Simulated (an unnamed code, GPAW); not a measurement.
## CN/Ti(0001): work function by functional and basis

Wanted: work functions and dipole of CN/Ti(0001), with the cost of each level.

Main program and level: GPAW 26.7.0 and the unnamed code; unnamed-code plane waves; slab in vacuum with a dipole correction, relaxation; PAW set soft_1, in the first sound run; inputs show where later runs differ.

**1. Set-up**

The cell holds 6 atoms: 4 Ti, 1 C and 1 N. Its edges and angles: a = 2.950 Å, b = 2.950 Å, c = 25.841 Å, α = 90.0°, β = 90.0°, γ = 60.0°. Vacuum lies along c.

Coordinates:

```cif
data_structure
_symmetry_space_group_name_H-M 'P 1'
_symmetry_Int_Tables_number 1
_cell_length_a 2.9500
_cell_length_b 2.9500
_cell_length_c 25.8405
_cell_angle_alpha 90.000
_cell_angle_beta 90.000
_cell_angle_gamma 60.000
_cell_volume 194.75
loop_
_atom_site_label
_atom_site_type_symbol
_atom_site_fract_x
_atom_site_fract_y
_atom_site_fract_z
_atom_site_occupancy
Ti1 Ti 0.66667 0.66667 0.30959 1
Ti2 Ti 0.00000 0.00000 0.40024 1
Ti3 Ti 0.66667 0.66667 0.49088 1
Ti4 Ti 0.00000 0.00000 0.58152 1
C5 C 0.66667 0.66667 0.64474 1
N6 N 0.66667 0.66667 0.69041 1
```

**2. Relaxing the atoms**

The atoms are relaxed first, since the surface dipole, and with it the work function, follows the positions of the outer layers. The lowest 2 atoms are held at bulk positions and keep their forces.

Contents of input.yaml:

```yaml
crystal:
  lattice:
    - [2.95, 0.0, 0.0]
    - [1.475, 2.5547749412, 0.0]
    - [0.0, 0.0, 25.8405360264]
  atoms:
    - { symbol: Ti, position: [0.6666666667, 0.6666666667, 0.309591101] }
    - { symbol: Ti, position: [0.0, 0.0, 0.4002355055] }
    - { symbol: Ti, position: [0.6666666667, 0.6666666667, 0.49087991] }
    - { symbol: Ti, position: [0.0, 0.0, 0.5815243145] }
    - { symbol: C, position: [0.6666666667, 0.6666666667, 0.6447442116] }
    - { symbol: "N", position: [0.6666666667, 0.6666666667, 0.690408899] }
kpoints:
  mp_grid: { grid: [12, 12, 1] }
hamiltonian:
  xc: pbe
  pseudopotentials: { kind: paw, paw: { folder: soft_1 } }
scf:
  occupations: { method: fermi_dirac, width: 0.1 }
efield:
  axis: 3
  dipole_correction: true
  ramp_width: 0.05
relax:
  f_tol: 0.02
  max_steps: 60
  constraints: [{ sites: [0, 1] }]
output:
  write_potential: true
  write_density: true
  volumetric_format: npy
```

Run with:

```bash
$ dft run input.yaml --threads 4 --pin off --max-ram 8192MiB --backend cpu --events-out ev --progress --plain --runs-dir out
```

Numbers of over 12 decimals in the logs are rounded to 6 here.

What it wrote:

```text
Engine: dft, x86_64-unknown-linux-gnu
Pseudopotentials: kind: paw
Pseudopotential: Ti, paw, valence charge 12, recommended cutoff 420 eV (normal), soft_1/Ti.paw
Pseudopotential: C, paw, valence charge 4, recommended cutoff 420 eV (normal), soft_1/C.paw
Pseudopotential: N, paw, valence charge 5, recommended cutoff 420 eV (normal), soft_1/N.paw
Functional definition: PBE
  parameter kappa = 0.804
  parameter beta = 0.066725
  exchange = pbe_x(kappa = kappa, mu = beta*pi^2/3)
  correlation = pbe_c(beta = beta)
Crystal: 6 atoms, lattice volume = 194.749 Å³
Basis set: ecut = 420 eV, 3747 PW (Γ), exchange–correlation on 40×40×360 points (8 copies of the dense FFT grid, shifted against one another)
Bands: 35, of which v1, the nominal top of the filled ones, is band 29 counted from 1 (28 counted from 0)
Symmetry: 6 space group operations
Space group: P3m1 (ITA 156), of the structure as read, at distance tolerance 5.8e-5 Å
k-points: 19 of 144 (time reversal used)
Non-local potential: Ti, projectors of the file, l = 0: 3, l = 1: 2, l = 2: 3, l = 3: 1
Non-local potential: C, projectors of the file, l = 0: 2, l = 1: 2, l = 2: 1
Non-local potential: N, projectors of the file, l = 0: 2, l = 1: 2, l = 2: 1
PAW form: soft (Blöchl's): semilocal exchange-correlation on the pseudo side does not see the compensation charge
PAW one-centre angular grid: Ti, 590 points (default); XC on 64 Gauss nodes
PAW one-centre angular grid: C, 110 points (default); XC on 64 Gauss nodes
PAW one-centre angular grid: N, 110 points (default); XC on 64 Gauss nodes
Initial density: superposition of atomic densities (neutral atoms: chi_scale 0, normalization atom)
Initial wavefunctions: pseudopotential atomic-orbital guess
Functional: x = pbe(κ = 0.804, μ = 0.219515), c = pbe(β = 0.066725)
SCF iter   1: F=—  HF=-10635.079985 eV  |F-HF|=—  |Δ(HF+E_count)|=         —  Δρ=6.89e-2  dr2=5.70e1  ethr=3.10e-3  p=0.000 e·Å  D=1.16e-7 V/Å  ΔV_dip=-0.00 eV  dr2_dipole=2.07e1  V_vac-E_F(+/−)=8.06/8.06 eV  ⟨swp⟩=8.2  Hψ=3271  notcnv=0
efield: sawtooth ramp at fractional position 0.9750 (placed from the atoms, in the widest stretch of the axis that holds none; the zero of the levels goes with the place), width 0.0500; the density the first Hamiltonian is built on has a dipole p = 0.000 e·Å; the dipole correction subtracts the counter field D = 1.16e-7 V/Å, which shifts the + side's vacuum level by -0.00 eV against the − side's; the planar-averaged density in the ramp window peaks in size at 1.9e-6 e/Å³
preconditioner: auto → LDOS  [metal: Δε(μ)=0.012 eV  Ē_g=4.095 eV  σ=0.100 eV  W_gap=0.03  n_scr=18 (ndim 8)  ℏωp=12.8 eV  f_vac=0.483  D(μ)=5.96/eV (n_scr^D=18)  β→1.0]
SCF iter   2: F=—  HF=-10635.365236 eV  |F-HF|=—  |Δ(HF+E_count)|=   2.85e-1  Δρ=8.00e-2  dr2=1.96e2  ethr=3.10e-3  p=-0.315 e·Å  D=-2.92e-1 V/Å  ΔV_dip=7.55 eV  dr2_dipole=7.43e1  V_vac-E_F(+/−)=7.78/0.23 eV  ⟨swp⟩=10.1  Hψ=2885  notcnv=0  recentre
SCF iter   3: F=—  HF=-10631.733174 eV  |F-HF|=—  |Δ(HF+E_count)|=    3.63e0  Δρ=2.70e-2  dr2=1.56e1  ethr=3.10e-3  p=-0.099 e·Å  D=-9.21e-2 V/Å  ΔV_dip=2.38 eV  dr2_dipole=5.97e0  V_vac-E_F(+/−)=8.05/5.67 eV  ⟨swp⟩=7.7  Hψ=2414  notcnv=0
SCF iter   4: F=—  HF=-10631.310897 eV  |F-HF|=—  |Δ(HF+E_count)|=   4.22e-1  Δρ=8.16e-3  dr2=1.60e0  ethr=3.10e-3  p=-0.169 e·Å  D=-1.57e-1 V/Å  ΔV_dip=4.05 eV  dr2_dipole=6.94e-1  V_vac-E_F(+/−)=8.48/4.44 eV  ⟨swp⟩=3.4  Hψ=1142  notcnv=0
SCF iter   5: F=—  HF=-10631.295676 eV  |F-HF|=—  |Δ(HF+E_count)|=   1.52e-2  Δρ=4.91e-3  dr2=4.77e-1  ethr=2.81e-3  p=-0.164 e·Å  D=-1.53e-1 V/Å  ΔV_dip=3.94 eV  dr2_dipole=1.46e-1  V_vac-E_F(+/−)=8.40/4.45 eV  ⟨swp⟩=1.9  Hψ=731  notcnv=0
SCF iter   6: F=—  HF=-10631.293341 eV  |F-HF|=—  |Δ(HF+E_count)|=   2.34e-3  Δρ=3.16e-3  dr2=3.77e-2  ethr=8.37e-4  p=-0.166 e·Å  D=-1.54e-1 V/Å  ΔV_dip=3.99 eV  dr2_dipole=1.84e-4  V_vac-E_F(+/−)=8.47/4.49 eV  ⟨swp⟩=2.2  Hψ=917  notcnv=0
SCF iter   7: F=—  HF=-10631.288787 eV  |F-HF|=—  |Δ(HF+E_count)|=   4.55e-3  Δρ=7.84e-4  dr2=4.68e-3  ethr=6.61e-5  p=-0.163 e·Å  D=-1.51e-1 V/Å  ΔV_dip=3.91 eV  dr2_dipole=1.84e-3  V_vac-E_F(+/−)=8.41/4.50 eV  ⟨swp⟩=2.3  Hψ=982  notcnv=0
SCF iter   8: F=—  HF=-10631.289214 eV  |F-HF|=—  |Δ(HF+E_count)|=   4.27e-4  Δρ=4.32e-4  dr2=1.11e-3  ethr=8.20e-6  p=-0.163 e·Å  D=-1.52e-1 V/Å  ΔV_dip=3.92 eV  dr2_dipole=1.71e-4  V_vac-E_F(+/−)=8.39/4.47 eV  ⟨swp⟩=2.3  Hψ=994  notcnv=0
SCF iter   9: F=—  HF=-10631.289175 eV  |F-HF|=—  |Δ(HF+E_count)|=   3.89e-5  Δρ=1.55e-4  dr2=2.21e-4  ethr=1.94e-6  p=-0.164 e·Å  D=-1.53e-1 V/Å  ΔV_dip=3.95 eV  dr2_dipole=3.12e-5  V_vac-E_F(+/−)=8.39/4.45 eV  ⟨swp⟩=2.3  Hψ=880  notcnv=0
SCF iter  10: F=—  HF=-10631.289194 eV  |F-HF|=—  |Δ(HF+E_count)|=   1.92e-5  Δρ=5.85e-5  dr2=5.94e-5  ethr=3.88e-7  p=-0.165 e·Å  D=-1.54e-1 V/Å  ΔV_dip=3.97 eV  dr2_dipole=1.33e-5  V_vac-E_F(+/−)=8.39/4.42 eV  ⟨swp⟩=2.1  Hψ=845  notcnv=0
SCF iter  11: F=-10631.289195 eV  HF=-10631.289195 eV  |F-HF|=3.72e-7  |Δ(HF+E_count)|=   5.72e-7  Δρ=1.46e-5  dr2=1.15e-6  ethr=1.75e-8  p=-0.166 e·Å  D=-1.54e-1 V/Å  ΔV_dip=3.98 eV  dr2_dipole=4.15e-8  V_vac-E_F(+/−)=8.39/4.41 eV  ⟨swp⟩=13.5  Hψ=6938  notcnv=0
SCF 1 converged in 11 iterations: F = -10631.289195 eV  dr2 = 1.15e-6
  Residual-converged pass: ⟨swp⟩=1.1  Hψ=742  notcnv=0  max |occ|·‖R‖ = 7.1e-9 eV (tolerance 1.0e-8 eV)  dr2=1.15e-6  dr2_onsite=2.83e-8  max |Δocc| = 1.6e-10
  greatest PAW one-centre occupation: 0.999 electrons in one spin orbital (limit 2), on the Ti atom at site 2 (counted from 0), in its partial waves of l = 0
relax step   1: F+E_penalty+E_count = -10631.28919458 eV  Δ(F+E_penalty+E_count) = +0.000e0 eV  max|allowed force component| = 1.022e0 eV/Å  Δτ_max = 0.0000 Å  (11 SCF iters, dr2 threshold 1.00e-5 eV, accepted)
Initial density: handed on by an earlier stage of this run
Initial wavefunctions: those handed on with the density
SCF iter   1: F=—  HF=-10631.756830 eV  |F-HF|=—  |Δ(HF+E_count)|=         —  Δρ=3.84e-2  dr2=6.27e0  ethr=3.10e-3  p=-0.166 e·Å  D=-1.54e-1 V/Å  ΔV_dip=3.98 eV  dr2_dipole=2.70e-1  V_vac-E_F(+/−)=8.40/4.42 eV  ⟨swp⟩=6.8  Hψ=2138  notcnv=0
efield: sawtooth ramp at fractional position 0.9750 (handed on by an earlier solve), width 0.0500; the density the first Hamiltonian is built on has a dipole p = -0.166 e·Å; the dipole correction subtracts the counter field D = -1.54e-1 V/Å, which shifts the + side's vacuum level by +3.98 eV against the − side's; the planar-averaged density in the ramp window peaks in size at 2.5e-6 e/Å³
[...]
iter 1 solved again at ethr=1.10e-3 eV; its pass at ethr=3.10e-3 eV (dr2=6.27e-1 eV) is discarded
SCF iter   1: F=—  HF=-10631.446459 eV  |F-HF|=—  |Δ(HF+E_count)|=         —  Δρ=5.76e-3  dr2=6.19e-1  ethr=1.10e-3  p=-0.151 e·Å  D=-1.41e-1 V/Å  ΔV_dip=3.63 eV  dr2_dipole=1.13e-1  V_vac-E_F(+/−)=8.05/4.42 eV  ⟨swp⟩=1.1  Hψ=2146  notcnv=0
efield: sawtooth ramp at fractional position 0.9750 (handed on by an earlier solve), width 0.0500; the density the first Hamiltonian is built on has a dipole p = -0.151 e·Å; the dipole correction subtracts the counter field D = -1.41e-1 V/Å, which shifts the + side's vacuum level by +3.63 eV against the − side's; the planar-averaged density in the ramp window peaks in size at 5.3e-6 e/Å³
preconditioner: auto → LDOS  [metal: Δε(μ)=0.044 eV  Ē_g=4.615 eV  σ=0.100 eV  W_gap=0.11  n_scr=18 (ndim 8)  ℏωp=13.3 eV  f_vac=0.500  D(μ)=6.66/eV (n_scr^D=38)  β→1.0]
SCF iter   2: F=—  HF=-10631.430814 eV  |F-HF|=—  |Δ(HF+E_count)|=   1.56e-2  Δρ=2.79e-3  dr2=2.71e-2  ethr=1.09e-3  p=-0.149 e·Å  D=-1.39e-1 V/Å  ΔV_dip=3.59 eV  dr2_dipole=2.23e-7  V_vac-E_F(+/−)=8.00/4.41 eV  ⟨swp⟩=2.1  Hψ=711  notcnv=0
SCF iter   3: F=—  HF=-10631.432617 eV  |F-HF|=—  |Δ(HF+E_count)|=   1.80e-3  Δρ=3.06e-3  dr2=3.26e-2  ethr=4.75e-5  p=-0.152 e·Å  D=-1.41e-1 V/Å  ΔV_dip=3.64 eV  dr2_dipole=1.25e-5  V_vac-E_F(+/−)=8.05/4.41 eV  ⟨swp⟩=3.4  Hψ=1321  notcnv=0
SCF iter   4: F=—  HF=-10631.427286 eV  |F-HF|=—  |Δ(HF+E_count)|=   5.33e-3  Δρ=3.67e-4  dr2=5.53e-4  ethr=4.75e-5  p=-0.150 e·Å  D=-1.39e-1 V/Å  ΔV_dip=3.59 eV  dr2_dipole=1.31e-6  V_vac-E_F(+/−)=8.00/4.41 eV  ⟨swp⟩=2.0  Hψ=958  notcnv=0
SCF iter   5: F=—  HF=-10631.427301 eV  |F-HF|=—  |Δ(HF+E_count)|=   1.53e-5  Δρ=1.24e-4  dr2=4.56e-5  ethr=9.70e-7  p=-0.150 e·Å  D=-1.39e-1 V/Å  ΔV_dip=3.60 eV  dr2_dipole=1.50e-6  V_vac-E_F(+/−)=8.01/4.41 eV  ⟨swp⟩=2.8  Hψ=1275  notcnv=0
SCF iter   6: F=-10631.427296 eV  HF=-10631.427300 eV  |F-HF|=4.20e-6  |Δ(HF+E_count)|=   1.10e-6  Δρ=2.83e-5  dr2=4.97e-6  ethr=3.24e-8  p=-0.150 e·Å  D=-1.39e-1 V/Å  ΔV_dip=3.60 eV  dr2_dipole=1.28e-6  V_vac-E_F(+/−)=8.01/4.41 eV  ⟨swp⟩=12.7  Hψ=6903  notcnv=0
SCF 3 converged in 6 iterations: F = -10631.427296 eV  dr2 = 4.97e-6
relax step   3: F+E_penalty+E_count = -10631.42729599 eV  Δ(F+E_penalty+E_count) = -1.528e-2 eV  max|allowed force component| = 2.487e-1 eV/Å  Δτ_max = 0.0606 Å  (6 SCF iters, dr2 threshold 1.85e-5 eV, accepted)
[...]
relax step   4: F+E_penalty+E_count = -10631.42784206 eV  Δ(F+E_penalty+E_count) = -5.461e-4 eV  max|allowed force component| = 1.079e-1 eV/Å  Δτ_max = 0.0048 Å  (4 SCF iters, dr2 threshold 1.29e-5 eV, accepted)
[...]
relax step   5: F+E_penalty+E_count = -10631.42791234 eV  Δ(F+E_penalty+E_count) = -7.028e-5 eV  max|allowed force component| = 5.901e-3 eV/Å  Δτ_max = 0.0026 Å  (4 SCF iters, dr2 threshold 2.19e-6 eV, accepted)
iter 1 solved again at ethr=3.69e-9 eV; its pass at ethr=3.10e-3 eV (dr2=2.10e-6 eV) is discarded
SCF iter   1: F=—  HF=-10631.427909 eV  |F-HF|=—  |Δ(HF+E_count)|=         —  Δρ=1.62e-5  dr2=2.10e-6  ethr=3.69e-9  p=-0.149 e·Å  D=-1.38e-1 V/Å  ΔV_dip=3.58 eV  dr2_dipole=6.48e-7  V_vac-E_F(+/−)=7.99/4.41 eV  ⟨swp⟩=1.3  Hψ=1791  notcnv=0
efield: sawtooth ramp at fractional position 0.9750 (handed on by an earlier solve), width 0.0500; the density the first Hamiltonian is built on has a dipole p = -0.149 e·Å; the dipole correction subtracts the counter field D = -1.38e-1 V/Å, which shifts the + side's vacuum level by +3.58 eV against the − side's; the planar-averaged density in the ramp window peaks in size at 5.1e-6 e/Å³
preconditioner: auto → LDOS  [metal: Δε(μ)=0.045 eV  Ē_g=4.631 eV  σ=0.100 eV  W_gap=0.11  n_scr=18 (ndim 8)  ℏωp=13.3 eV  f_vac=0.500  D(μ)=6.79/eV (n_scr^D=50)  β→1.0]
SCF iter   2: F=-10631.427915 eV  HF=-10631.427915 eV  |F-HF|=7.74e-9  |Δ(HF+E_count)|=   6.00e-6  Δρ=5.51e-6  dr2=7.18e-8  ethr=1.75e-10  p=-0.149 e·Å  D=-1.39e-1 V/Å  ΔV_dip=3.58 eV  dr2_dipole=1.55e-9  V_vac-E_F(+/−)=7.99/4.41 eV  ⟨swp⟩=9.9  Hψ=5254  notcnv=0
SCF 6 converged in 2 iterations: F = -10631.427915 eV  dr2 = 7.18e-8
relax step   6: F+E_penalty+E_count = -10631.42791480 eV  Δ(F+E_penalty+E_count) = -2.452e-6 eV  max|allowed force component| = 4.482e-3 eV/Å  Δτ_max = 0.0000 Å  (2 SCF iters, accepted)
NSCF: frozen V_eff on 19 k-points
the band table was solved once a step of the walk had ended and its energy, with any forces and stress, was formed, with the checks that follow a solve (3472 applications of the Hamiltonian). They found nothing against the state; the energy, forces and stress were not computed again (output.eigenvalues in the input reference)
WARN: The input density's exchange-correlation potential varies sharply where the density is thin. Do not read a vacuum level from v_tot or v_xc, or from such a field of the output density. On a cell that repeats whose density bears no net charge and no dipole along the vacuum's axis use v_es (v_loc + v_h of the components); under efield.dipole_correction with no amplitude use v_es + v_field, which holds any external [...]
SCF converged after 2 iterations
Free energy (F): -10631.427915 eV
Harris-Foulkes:  -10631.427915 eV  (|F-HF|=7.74e-9)
Internal energy: -10631.203282 eV  (E = F + TS)
E sigma→0 (E₀):  -10631.315598 eV
Entropy (-TS):   -0.224633 eV (-37.439 meV/atom)
Fermi energy:    1.813078 eV
Dipole field:    D = -0.138457 V/Å  (p = -0.149014 e·Å, saw-weighted, corrected)
Work function:   Φ+ = 7.9932 eV   Φ− = 4.4153 eV
Levels:          The Fermi level and band energies are counted from a zero that moves with the ramp; work functions are not
--- Per-component energies (eV) ---
  E_band       = -1238.421064
  E_kinetic    = 1331.113648
  E_local      = -59071.479631  (includes V_loc(G=0)·N_el)
  E_nonlocal   = 303.895461
  E_hartree    = 28816.612149
  E_xc         = -566.506811
  E_vxc        = -708.685631  (∫ρ·V_xc dr)
  E_paw        = -4396.006795  (= ΣΔE_a)
  E_vpaw       = -722.415282  (= ΣTr[D̂ρ^β])
  E_aug_tail   = 0.000554  (compensation charges beyond the density's cutoff)
  E_efield     = 0.010316  (sawtooth field / dipole correction)
  E_vefield    = -4.082382  (∫n·V_field dr)
  E_ewald      = 22951.157826
  E_smearing   = -0.224633  (= −TS)
  E_closure    = -0.000000  (closes the sum)
  Σ components = -10631.427915   (vs F -10631.427915, Δ=0.00e0)
--- Forces (eV/Å), atoms counted from 1 ---
  atom   1  Ti     0.00000000     0.00000000     0.57695545
  atom   2  Ti    -0.00000000    -0.00000000    -0.57433324
  atom   3  Ti     0.00000000     0.00000000     0.00154213
  atom   4  Ti     0.00000000    -0.00000000    -0.00101853
  atom   5  C     -0.00000000    -0.00000000    -0.00448232
  atom   6  N      0.00000000     0.00000000     0.00140195
  max |Σ_I F_I| component: 6.54e-5 eV/Å
--- Band table (eV; the first three rows and the last of 19) ---
  k-point 0: bands = [... 25 lower, 1.7025, 2.1243, 2.2159, 2.4632, 2.4632, 2.5465, 2.5465, 2.5523, ... 2 higher]
  k-point 1: bands = [... 25 lower, 1.6521, 1.9672, 2.1274, 2.2994, 2.3755, 2.5572, 2.5612, 2.6605, ... 2 higher]
  k-point 2: bands = [... 25 lower, 1.4006, 1.6203, 1.9295, 2.0523, 2.1570, 2.4332, 2.6679, 2.8187, ... 2 higher]
  k-point 18: bands = [... 25 lower, 0.6162, 1.1265, 1.1420, 1.7467, 1.8225, 1.8327, 1.9187, 2.0952, ... 2 higher]
--- Relaxed structure (6 steps of the walk, 6 accepted, 0 SCFs on fresh bases) ---
  F+E_penalty+E_count = -10631.42791480 eV   max|allowed force component| = 4.482e-3 eV/Å
  atoms:
    - { symbol: Ti, position: [0.666667, 0.666667, 0.309591101] }
    - { symbol: Ti, position: [-2.4671622769088904e-17, -2.4671622769088904e-17, 0.4002355055] }
    - { symbol: Ti, position: [0.666667, 0.666667, 0.492068] }
    - { symbol: Ti, position: [-2.4671622769088922e-17, -2.4671622769088864e-17, 0.580896] }
    - { symbol: C, position: [0.666667, 0.666667, 0.636774] }
    - { symbol: N, position: [0.666667, 0.666667, 0.682524] }
```

The job ended after 28 s (4 threads of Intel Xeon Platinum 8259CL at 2.50GHz (Skylake/Cascade Lake), shared host; peak memory 0.6 GiB).

This run has no spin polarisation although its electron count is odd.

Step by step:

| step | energy less that of the first step (eV) | largest force component (eV/Å) |
| --- | --- | --- |
| 1 | 0.0000 | 1.0221 |
| 2 | -0.1228 | 0.5437 |
| 3 | -0.1381 | 0.2487 |
| 4 | -0.1386 | 0.1079 |
| 5 | -0.1387 | 0.0059 |
| 6 | -0.1387 | 0.0045 |

Forces are held to the 6 operations that the run works with; a distortion that breaks them can't arise in this run.

The atoms that moved most (Å):

| atom | dx | dy | dz | length |
| --- | --- | --- | --- | --- |
| C5 | 0.000 | 0.000 | -0.206 | 0.206 |
| N6 | 0.000 | 0.000 | -0.204 | 0.204 |
| Ti3 | 0.000 | 0.000 | 0.031 | 0.031 |
| Ti4 | 0.000 | 0.000 | -0.016 | 0.016 |

The relaxed structure:

```xyz
6
Lattice="2.9500 0.0000 0.0000 1.4750 2.5548 0.0000 0.0000 0.0000 25.8405" Properties=species:S:1:pos:R:3
Ti    2.9500    1.7032    8.0000
Ti    0.0000    0.0000   10.3423
Ti    2.9500    1.7032   12.7153
Ti    0.0000    0.0000   15.0107
C     2.9500    1.7032   16.4546
N     2.9500    1.7032   17.6368
```

Numbers from this step:

| Quantity | Value |
| --- | --- |
| free energy | -10631.4279 eV |
| smearing term TS | 0.2246 eV |
| symmetry operations | 6 |
| upper work function | 7.993 eV |
| lower work function | 4.415 eV |
| dipole along the normal | -0.1490 e·Å |
| dipole field | -0.1385 V/Å |
| vacuum level above | 9.806 eV |
| vacuum level below | 6.228 eV |

(Part 1 of 3 ends here.)

[Logs are printed without paths, hosts, clocks, repeated set-up lines and the standing remarks that a program may print on its own settings, such as how far it seeks lower states.]

[Hosts, paths, dates, database ids (printed as entryN), source tags and the programs' standing remarks are cut or masked in the printed files.]
